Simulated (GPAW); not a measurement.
Records of electronic-structure calculations.

```
STM contrast on Mg/Co(0001)
1.0
     2.51000    0.00000    0.00000
     1.25500    2.17372    0.00000
     0.00000    0.00000   22.50674
Co Mg
4 1
Direct
  0.66667 0.66667 0.31102
  0.00000 0.00000 0.40146
  0.66667 0.66667 0.49234
  0.00000 0.00000 0.58016
  0.33333 0.33333 0.68267
# method: GPAW, PAW setups; slab in vacuum (and 1 further level or step)
# program: GPAW 26.7.0
# settings of one run: mode pw, cutoff 400 eV, PBE, k mesh (14, 14), fermi-dirac smearing, smearing width 0.1 eV, nbands 200, dipole on, probe 4.8 Å, height 3.5 Å, STM (-0.5, 0.5) V, collinear spin, starting moments 1.7 1.7 1.7 1.7 0 μB
# cost: 3 runs, 81 min in all on 1 thread of Arm Neoverse V1, shared host (the runs of this entry)
# notes: The images are of Tersoff-Hamann type: an s-wave tip, no tip-sample forces, heights closer than in a microscope. One magnetic start was tried; another order may lie lower. The in-plane lattice was kept as typed, which isn’t the functional’s own and leaves some strain; spin-orbit coupling and temperature are left out.
# work function, upper and lower face: 4.170 and 4.993 eV
# dipole along the normal: 0.0250 e Å
# corrugation at -0.5 V: 0.0127 Å
# corrugation at 0.5 V: 0.0143 Å as printed, 0.0069 Å or less without short-wave noise
```

[Logs are printed without paths, hosts, clocks, repeated set-up lines and the standing remarks that a program may print on its own settings, such as how far it seeks lower states.]

[Hosts, paths, dates, database ids (printed as entryN), source tags and the programs' standing remarks are cut or masked in the printed files.]
